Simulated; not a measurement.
# SiC (P6_3mc): the dielectric response by several routes

Aim: the electronic dielectric constant of SiC (P6_3mc) by perturbation theory, a sum over states and the RPA step of G0W0.

Calculated with an electronic-structure code; linear response on PBE, plane waves, PAW.

## (1) Set-up

The structure is hexagonal, space group P6_3mc (No. 186). The conventional cell has a = 3.074 Å, b = 3.074 Å, c = 5.045 Å, α = 90.00°, β = 90.00°, γ = 120.00°. Nearest to Si lie 4 C at 1.88 to 1.90 Å. C has 4 Si at 1.88 to 1.90 Å nearest. Farther neighbours are not listed.

The cell and positions are those that the Materials Project relaxed with its own functionals (PBE, PBE+U or r2SCAN), kept fixed.

## (2) Response to a homogeneous field

The response to a uniform field gives ε∞, a yardstick for the screening that GW builds on its mesh.

This step: dielectric response by perturbation theory, PBE, plane waves, PAW; PAW set soft_1.

File input.yaml:

```yaml
crystal:
  lattice:
    - [3.0735139282, 0.0, 0.0]
    - [-1.5367569641, 2.6617411407, 0.0]
    - [0.0, 0.0, 5.04524771]
  atoms:
    - { symbol: Si, position: [0.33333333, 0.66666667, 0.4996024] }
    - { symbol: Si, position: [0.66666667, 0.33333333, 0.9996024] }
    - { symbol: C, position: [0.33333333, 0.66666667, 0.8753976] }
    - { symbol: C, position: [0.66666667, 0.33333333, 0.3753976] }
kpoints:
  mp_grid: { grid: [9, 9, 4] }
hamiltonian:
  xc: pbe
  pseudopotentials: { kind: paw, paw: { folder: soft_1 } }
scf:
  occupations: { method: fixed }
dielectric: {}
```

The run is started by

```bash
dft run input.yaml --threads 3 --pin off --max-ram 92160MiB --backend cuda --events-out ev --progress --plain --runs-dir out --devices 1 --max-vram 13GiB
```

Numbers of over 12 decimals in the logs are rounded to 6 here.

The log of the run:

```text
GPUs: using 1 of 1 available (devices: 1).
Engine: dft, x86_64-unknown-linux-gnu
Pseudopotentials: kind: paw
Pseudopotential: Si, paw, valence charge 4, recommended cutoff 420 eV (normal), soft_1/Si.paw
Pseudopotential: C, paw, valence charge 4, recommended cutoff 420 eV (normal), soft_1/C.paw
Functional definition: PBE
  parameter kappa = 0.804
  parameter beta = 0.066725
  exchange = pbe_x(kappa = kappa, mu = beta*pi^2/3)
  correlation = pbe_c(beta = beta)
device memory: the entry about to start is reckoned to put 1.4 GiB on a device that reports 52.1 GiB free (of which the cap on the GPU budget leaves the run 13.0 GiB)
GPU FFT provider: cuFFT
GPU libraries: cuBLAS 13.8.2, cuFFT 12.4.0, cuSOLVER 12.3.4
Crystal: 4 atoms, lattice volume = 41.275 Å³
Basis set: ecut = 420 eV, 785 PW (Γ), exchange–correlation on 48×48×72 points (8 copies of the dense FFT grid, shifted against one another)
Bands: 12, of which v1, the nominal top of the filled ones, is band 8 counted from 1 (7 counted from 0)
Symmetry: 12 space group operations
k-points: 95 of 324 (irreducible under 2 space group operations, time reversal used)
Non-local potential: Si, projectors of the file, l = 0: 2, l = 1: 2, l = 2: 1
Non-local potential: C, projectors of the file, l = 0: 2, l = 1: 2, l = 2: 1
PAW form: soft (Blöchl's): semilocal exchange-correlation on the pseudo side does not see the compensation charge
PAW one-centre angular grid: Si, 110 points (default); XC on 64 Gauss nodes
PAW one-centre angular grid: C, 110 points (default); XC on 64 Gauss nodes
Initial density: superposition of atomic densities (chi_scale 0.1, normalization cell, long waves kept (reshape's long-wave potential 0.00 eV rms))
Initial wavefunctions: pseudopotential atomic-orbital guess
GPU buffer pool allocated for 20736 grid points (all kernels)
GPU transforms: local potential and band sums: pruned to the plane-wave sphere, on 24×24×36
Functional: x = pbe(κ = 0.804, μ = 0.219515), c = pbe(β = 0.066725)
SCF iter   1: F=—  HF=-1777.334429 eV  |F-HF|=—  |Δ(HF+E_count)|=         —  Δρ=1.39e-1  dr2=9.74e0  ethr=3.10e-3  ⟨swp⟩=4.3  Hψ=6656  notcnv=0  defer=170
preconditioner: auto → none  [insulator: Δε(μ)=4.365 eV  Ē_g=12.796 eV  n_scr=2 (ndim 8)  ℏωp=23.1 eV  f_vac=0.000  ε∞_Penn≈4.3]
SCF iter   2: F=—  HF=-1774.456747 eV  |F-HF|=—  |Δ(HF+E_count)|=    2.88e0  Δρ=4.90e-2  dr2=6.07e-1  ethr=3.10e-3  ⟨swp⟩=3.5  Hψ=3419  notcnv=0  defer=177
SCF iter   3: F=—  HF=-1774.310032 eV  |F-HF|=—  |Δ(HF+E_count)|=   1.47e-1  Δρ=1.97e-2  dr2=8.26e-2  ethr=3.10e-3  ⟨swp⟩=2.9  Hψ=2660  notcnv=0  defer=183
SCF iter   4: F=—  HF=-1774.305756 eV  |F-HF|=—  |Δ(HF+E_count)|=   4.28e-3  Δρ=1.43e-3  dr2=6.26e-4  ethr=5.17e-4  ⟨swp⟩=2.0  Hψ=1332  notcnv=0  defer=188
SCF iter   5: F=—  HF=-1774.305931 eV  |F-HF|=—  |Δ(HF+E_count)|=   1.74e-4  Δρ=2.08e-4  dr2=6.07e-6  ethr=3.91e-6  ⟨swp⟩=2.6  Hψ=2050  notcnv=0  defer=188
SCF iter   6: F=—  HF=-1774.305949 eV  |F-HF|=—  |Δ(HF+E_count)|=   1.87e-5  Δρ=4.26e-5  dr2=4.76e-7  ethr=3.79e-8  ⟨swp⟩=2.0  Hψ=1896  notcnv=0  defer=17
SCF iter   7: F=—  HF=-1774.305904 eV  |F-HF|=—  |Δ(HF+E_count)|=   4.50e-5  Δρ=6.64e-6  dr2=8.99e-9  ethr=2.97e-9  ⟨swp⟩=2.6  Hψ=1887  notcnv=0
SCF iter   8: F=—  HF=-1774.305904 eV  |F-HF|=—  |Δ(HF+E_count)|=  9.92e-10  Δρ=8.33e-7  dr2=1.27e-10  ethr=5.62e-11  ⟨swp⟩=2.2  Hψ=1782  notcnv=0
SCF iter   9: F=-1774.305904 eV  HF=-1774.305904 eV  |F-HF|=3.18e-12  |Δ(HF+E_count)|=  2.38e-10  Δρ=7.71e-8  dr2=1.43e-12  ethr=1.00e-12  ⟨swp⟩=4.5  Hψ=5031  notcnv=0
SCF 1 converged in 9 iterations: F = -1774.305904 eV  dr2 = 1.43e-12
  greatest PAW one-centre occupation: 0.648 electrons in one spin orbital (limit 2), on the C atom at site 3 (counted from 0), in its partial waves of l = 0
the response reads at least the filled bands of the reference SCF and the lowest empty band at each k-point, and that SCF's band table does not vouch for those bands. The notice of the band table in this run's record says why
device memory: the entry about to start is reckoned to put 0.3 GiB on a device that reports 50.9 GiB free (of which the cap on the GPU budget leaves the run 13.0 GiB)
NSCF: frozen V_eff on 1 k-points
device memory: the entry about to start is reckoned to put 0.3 GiB on a device that reports 50.8 GiB free (of which the cap on the GPU budget leaves the run 13.0 GiB)
NSCF: frozen V_eff on 1 k-points
device memory: the entry about to start is reckoned to put 0.3 GiB on a device that reports 50.8 GiB free (of which the cap on the GPU budget leaves the run 13.0 GiB)
NSCF: frozen V_eff on 1 k-points
device memory: the entry about to start is reckoned to put 0.3 GiB on a device that reports 50.8 GiB free (of which the cap on the GPU budget leaves the run 13.0 GiB)
NSCF: frozen V_eff on 1 k-points
device memory: the entry about to start is reckoned to put 0.1 GiB on a device that reports 50.9 GiB free (of which the cap on the GPU budget leaves the run 13.0 GiB)
device memory: the entry about to start is reckoned to put 0.8 GiB on a device that reports 50.8 GiB free (of which the cap on the GPU budget leaves the run 13.0 GiB)
DFPT response loops at Γ: preconditioner auto → Resta (q_TF=auto, 2.330 Å⁻¹)  ε∞=5.1 (no band partly filled); β = 1.00, the filter's whole step (`scf.mixing.beta` (0.50) is not read by the response loops at its default; to damp them type it under 1.00, their step now; it binds the ground state too); Broyden in place of MSR1
── the response to a field inside a basis, on 12×12×6 k-points: an SCF that follows is theirs, and a resumed run solves both again ──
device memory: the entry about to start is reckoned to put 0.2 GiB on a device that reports 43.1 GiB free (of which the cap on the GPU budget leaves the run 13.0 GiB)
GPU FFT provider: cuFFT
GPU libraries: cuBLAS 13.8.2, cuFFT 12.4.0, cuSOLVER 12.3.4
Bands: 9, of which v1, the nominal top of the filled ones, is band 8 counted from 1 (7 counted from 0)
k-points: 126 of 864 (irreducible under 4 space group operations, time reversal used)
Initial density: handed on by an earlier stage of this run
Initial wavefunctions: pseudopotential atomic-orbital guess (no wavefunctions were taken with the density)
GPU buffer pool allocated for 20736 grid points (all kernels)
GPU transforms: band sums: pruned to the plane-wave sphere, on 24×24×36
Eigensolver: Dense (126 Hₖ)
SCF iter   1: F=—  HF=-1774.304659 eV  |F-HF|=—  |Δ(HF+E_count)|=         —  Δρ=1.03e-4  dr2=9.09e-7  ethr=1.00e-1
preconditioner: auto → none  [insulator: Δε(μ)=2.551 eV  Ē_g=10.186 eV  n_scr=2 (ndim 8)  ℏωp=23.1 eV  f_vac=0.000  ε∞_Penn≈6.2]
SCF iter   2: F=—  HF=-1774.304661 eV  |F-HF|=—  |Δ(HF+E_count)|=   1.39e-6  Δρ=4.96e-5  dr2=1.97e-7  ethr=5.68e-9
SCF iter   3: F=-1774.304661 eV  HF=-1774.304661 eV  |F-HF|=1.52e-9  |Δ(HF+E_count)|=   4.98e-7  Δρ=1.31e-5  dr2=3.43e-8  ethr=1.23e-9
SCF 1 converged in 3 iterations: F = -1774.304661 eV  dr2 = 3.43e-8
  greatest PAW one-centre occupation: 0.648 electrons in one spin orbital (limit 2), on the C atom at site 2 (counted from 0), in its partial waves of l = 0
device memory: the entry about to start is reckoned to put 0.1 GiB on a device that reports 44.8 GiB free (of which the cap on the GPU budget leaves the run 12.9 GiB)
device memory: the entry about to start is reckoned to put 1.3 GiB on a device that reports 44.8 GiB free (of which the cap on the GPU budget leaves the run 12.9 GiB)
DFPT response loops at Γ: preconditioner auto → Resta (q_TF=auto, 2.330 Å⁻¹)  ε∞=4.9 (no band partly filled); β = 1.00, the filter's whole step (`scf.mixing.beta` (0.50) is not read by the response loops at its default; to damp them type it under 1.00, their step now; it binds the ground state too); Broyden in place of MSR1
SCF converged after 9 iterations
Free energy (F): -1774.305904 eV
Harris-Foulkes:  -1774.305904 eV  (|F-HF|=3.18e-12)
Internal energy: -1774.305904 eV  (E = F + TS)
E sigma→0 (E₀):  -1774.305904 eV
Fermi energy:    9.662121 eV
--- Per-component energies (eV) ---
  E_band       = 57.869011
  E_kinetic    = 267.139572
  E_local      = -192.267122  (includes V_loc(G=0)·N_el)
  E_nonlocal   = 90.328119
  E_hartree    = 64.525899
  E_xc         = -211.503561
  E_vxc        = -217.609177  (∫ρ·V_xc dr)
  E_paw        = -1223.283263  (= ΣΔE_a)
  E_vpaw       = -18.774274  (= ΣTr[D̂ρ^β])
  E_aug_tail   = 0.000106  (compensation charges beyond the density's cutoff)
  E_ewald      = -569.245654
  E_smearing   = -0.000000  (= −TS)
  E_closure    = 0.000000  (closes the sum)
  Σ components = -1774.305904   (vs F -1774.305904, Δ=0.00e0)
--- Band table (eV; the first three rows and the last of 95) ---
  k-point 0: bands = [... 4 lower, 8.3443, 9.5492, 9.6621, 9.6621, 14.4797, 15.8674, 16.3429, 16.3429]
  k-point 1: bands = [... 4 lower, 8.5124, 8.5124, 9.4404, 9.4404, 14.7612, 16.4632, 16.4632, 16.6927]
  k-point 2: bands = [... 4 lower, 8.9496, 8.9496, 8.9496, 8.9496, 15.5697, 15.5697, 17.0242, 17.0242]
  k-point 94: bands = [... 4 lower, 5.5970, 5.5970, 7.3959, 7.3959, 14.5657, 14.5657, 16.8453, 16.8453]
--- Dielectric response (ions clamped): 3 representative field directions + reference, inside a basis on a mesh of 864 k-points (Σ response iterations 9) ---
  ε∞ (high-frequency dielectric tensor):
        6.904210     0.000000     0.000000
        0.000000     6.904210     0.000000
        0.000000     0.000000     7.276382
  Born effective charges Z* (e; rows j = field, columns β = displacement):
    site 0:
         2.67791    0.00000    0.00000
         0.00000    2.67791    0.00000
        -0.00000    0.00000    2.87758
    site 1:
         2.67791    0.00000    0.00000
         0.00000    2.67791    0.00000
         0.00000    0.00000    2.87758
    site 2:
        -2.67791    0.00000   -0.00000
        -0.00000   -2.67791   -0.00000
        -0.00000   -0.00000   -2.87758
    site 3:
        -2.67791   -0.00000   -0.00000
         0.00000   -2.67791   -0.00000
        -0.00000   -0.00000   -2.87758
  Z* charge neutrality: 1.157e-3 e pre-enforcement
  solved inside a basis spanned on kpoints, on 12×12×6 k-points, its susceptibility summed on 14×14×8: ε∞ is read to err by 2.1e-2, Z* by 1.1e-2 e (field_mesh: kpoints solves on kpoints); Z* is corrected for what the basis lacks
```

Run time: 34 s. Hardware: 1 × NVIDIA H100 80GB HBM3 (shared by 6 runs) with 3 threads of AMD EPYC 7R13 (Zen 3), shared host; peak memory 1.4 GiB.

Numbers from this step:

| Quantity | Value |
| --- | --- |
| stated error of ε∞ | 0.021 |

One over ε∞ averages 0.14, under the quarter of exact exchange in PBE0, which by this rule of thumb may open the gap too far.

High-frequency dielectric tensor:

```
6.90 0.00 0.00
0.00 6.90 0.00
0.00 0.00 7.28
```

Born effective charge (e), principal values of the symmetric part by kind of site:

```
atom  atoms with these values    low  middle   high   mean
 Si1                        2   2.68    2.68   2.88   2.74
  C3                        2  -2.88   -2.68  -2.68  -2.74
```

In full for C3:

```
-2.68  0.00  0.00
 0.00 -2.68  0.00
 0.00  0.00 -2.88
```

## (3) Independent-particle spectrum

The independent-particle spectrum shows where the oscillator strength lies, before excitons and local fields.

This step: independent-particle optics on PBE, plane waves, PAW; PAW set soft_1.

Changes to input.yaml since step 2:

```diff
@@ -11,3 +11,3 @@
 kpoints:
-  mp_grid: { grid: [9, 9, 4] }
+  mp_grid: { grid: [12, 12, 6] }
 hamiltonian:
@@ -17,2 +17,4 @@
   occupations: { method: fixed }
-dielectric: {}
+  n_extra_bands: 28
+output:
+  optics: { e_range: [0, 25], de: 0.1, sigma: 0.2 }
```

The log of the run:

```text
[...]
GPUs: using 1 of 1 available (devices: 1).
[...]
GPU FFT provider: cuFFT
GPU libraries: cuBLAS 13.8.2, cuFFT 12.4.0, cuSOLVER 12.3.4
Crystal: 4 atoms, lattice volume = 41.275 Å³
Basis set: ecut = 420 eV, 785 PW (Γ)
Bands: 36, of which v1, the nominal top of the filled ones, is band 8 counted from 1 (7 counted from 0)
Symmetry: 12 space group operations
[...]
k-points: 76 of 864 (time reversal used)
[...]
GPU buffer pool allocated for 20736 grid points (all kernels)
[...]
SCF iter   1: F=—  HF=-1777.334441 eV  |F-HF|=—  |Δ(HF+E_count)|=         —  Δρ=1.39e-1  dr2=9.75e0  ethr=3.10e-3  ⟨swp⟩=4.4  Hψ=10555  notcnv=0  defer=1719
[...]
SCF iter   9: F=-1774.305783 eV  HF=-1774.305783 eV  |F-HF|=6.82e-13  |Δ(HF+E_count)|=  2.37e-10  Δρ=5.09e-8  dr2=6.83e-13  ethr=1.00e-12  ⟨swp⟩=12.4  Hψ=22758  notcnv=0
SCF 1 converged in 9 iterations: F = -1774.305783 eV  dr2 = 6.83e-13
[...]
Optics k sum: 0 of 76 k-points
Optics k sum: 4 of 76 k-points
[...]
Optics k sum: 76 of 76 k-points
[...]
SCF converged after 9 iterations
Free energy (F): -1774.305783 eV
[...]
Internal energy: -1774.305783 eV  (E = F + TS)
E sigma→0 (E₀):  -1774.305783 eV
Fermi energy:    9.662097 eV
[...]
--- Band table (eV; the first three rows and the last of 76) ---
  k-point 0: bands = [... 4 lower, 8.3443, 9.5493, 9.6621, 9.6621, 14.4798, 15.8674, 16.3429, 16.3429, ... 24 higher]
  k-point 1: bands = [... 4 lower, 8.4203, 8.8120, 9.5592, 9.5592, 14.6055, 16.3883, 16.3883, 16.4106, ... 24 higher]
  k-point 2: bands = [... 4 lower, 8.6355, 8.6355, 9.2903, 9.2903, 14.9765, 16.3205, 16.5907, 16.5907, ... 24 higher]
  k-point 75: bands = [... 4 lower, 4.0102, 4.0102, 7.9214, 7.9214, 14.7408, 14.7408, 15.6818, 15.6818, ... 24 higher]
```

Elapsed: 25 s, on 1 × NVIDIA H100 80GB HBM3 (shared by 6 runs) with 3 threads; peak memory 1.2 GiB.

This step gave:

```
ε∞ without local fields (xx, yy, zz)                                   : 7.147, 7.147, 7.505
electrons in the f-sum (xx, yy, zz)                                    : 13.84, 13.84, 13.84
bands in the explicit sum (the static value is completed to all bands) : 36
```

The sum gives ε∞ = 7.15 and 7.51 without local fields.

The ε₂ has structure finer than the step of the table below, so its rows give means over 1 eV, whole bins alone (the curve runs from 0 to 25 eV). Peaks (eV: height): xx=yy 6.7: 21.1; zz 6.3: 18.2, 7.7: 16.9.

Independent particles, no local fields, Gaussian width 0.2 eV. ε₂ against photon energy; means over each step:

```
photon energy (eV)   xx=yy       zz
                 3       0        0
                 4  0.0119  0.00254
                 5    2.05     5.18
                 6    14.1     15.9
                 7    16.6     14.0
                 8    13.0     14.7
                 9    10.0     9.15
                10    6.04     5.27
                11    3.91     3.79
                12    2.88     2.73
                13    2.05     2.01
                14    1.46     1.38
                15    1.08    0.932
                16   0.793    0.718
                17   0.565    0.580
                18   0.424    0.454
                19   0.335    0.361
                20   0.237    0.316
                21   0.199    0.275
                22   0.199    0.222
                23   0.216    0.199
                24   0.238    0.189
```

Independent particles, no local fields, Gaussian width 0.2 eV. Table of loss function by photon energy; read off at these points:

| photon energy (eV) | xx=yy | zz |
| --- | --- | --- |
| 4.00 | 0 | 0 |
| 4.50 | 7.4e-4 | 1.6e-4 |
| 5.00 | 0.00907 | 0.0154 |
| 5.50 | 0.0140 | 0.0269 |
| 6.00 | 0.0250 | 0.0378 |
| 6.50 | 0.0405 | 0.0516 |
| 7.00 | 0.0569 | 0.0771 |
| 7.50 | 0.0806 | 0.0587 |
| 8.00 | 0.0736 | 0.0681 |
| 8.50 | 0.0804 | 0.0710 |
| 9.00 | 0.0854 | 0.0781 |
| 9.50 | 0.0896 | 0.0971 |
| 10.00 | 0.105 | 0.116 |
| 10.50 | 0.117 | 0.126 |
| 11.00 | 0.138 | 0.140 |
| 11.50 | 0.152 | 0.151 |
| 12.00 | 0.156 | 0.168 |
| 12.50 | 0.175 | 0.179 |
| 13.00 | 0.187 | 0.190 |
| 13.50 | 0.204 | 0.201 |
| 14.00 | 0.223 | 0.211 |
| 14.50 | 0.246 | 0.233 |
| 15.00 | 0.267 | 0.255 |
| 15.50 | 0.298 | 0.311 |
| 16.00 | 0.327 | 0.359 |
| 16.50 | 0.356 | 0.416 |
| 17.00 | 0.410 | 0.492 |
| 17.50 | 0.473 | 0.562 |
| 18.00 | 0.569 | 0.640 |
| 18.50 | 0.707 | 0.794 |
| 19.00 | 0.832 | 1.02 |
| 19.50 | 0.989 | 1.29 |
| 20.00 | 1.41 | 1.64 |
| 20.50 | 2.14 | 2.09 |
| 21.00 | 3.16 | 2.41 |
| 21.50 | 4.76 | 3.37 |
| 21.90 | 5.33 | 4.09 |
| 22.00 | 5.20 | 4.26 |
| 22.50 | 4.32 | 4.71 |
| 22.90 | 3.85 | 4.95 |
| 23.00 | 3.64 | 4.87 |
| 23.50 | 3.04 | 3.88 |
| 24.00 | 2.79 | 3.85 |
| 24.50 | 2.72 | 3.04 |
| 25.00 | 2.58 | 2.45 |

(Part 1 of 2 ends here.)

[Paths, hosts, dates, memory and timing lines, banners, echoed tables and standing remarks are left out of the program output.]

[Logs are printed without paths, hosts, clocks, repeated set-up lines and the standing remarks that a program may print on its own settings, such as how far it seeks lower states.]

[Runs of the session that timed out or met a known fault of the program may be left out.]

[Cells called generated may have been cut or substituted from an entry of the Crystallography Open Database or the Materials Project.]

[Hosts, paths, dates, database ids (printed as entryN), source tags and the programs' standing remarks are cut or masked in the printed files.]
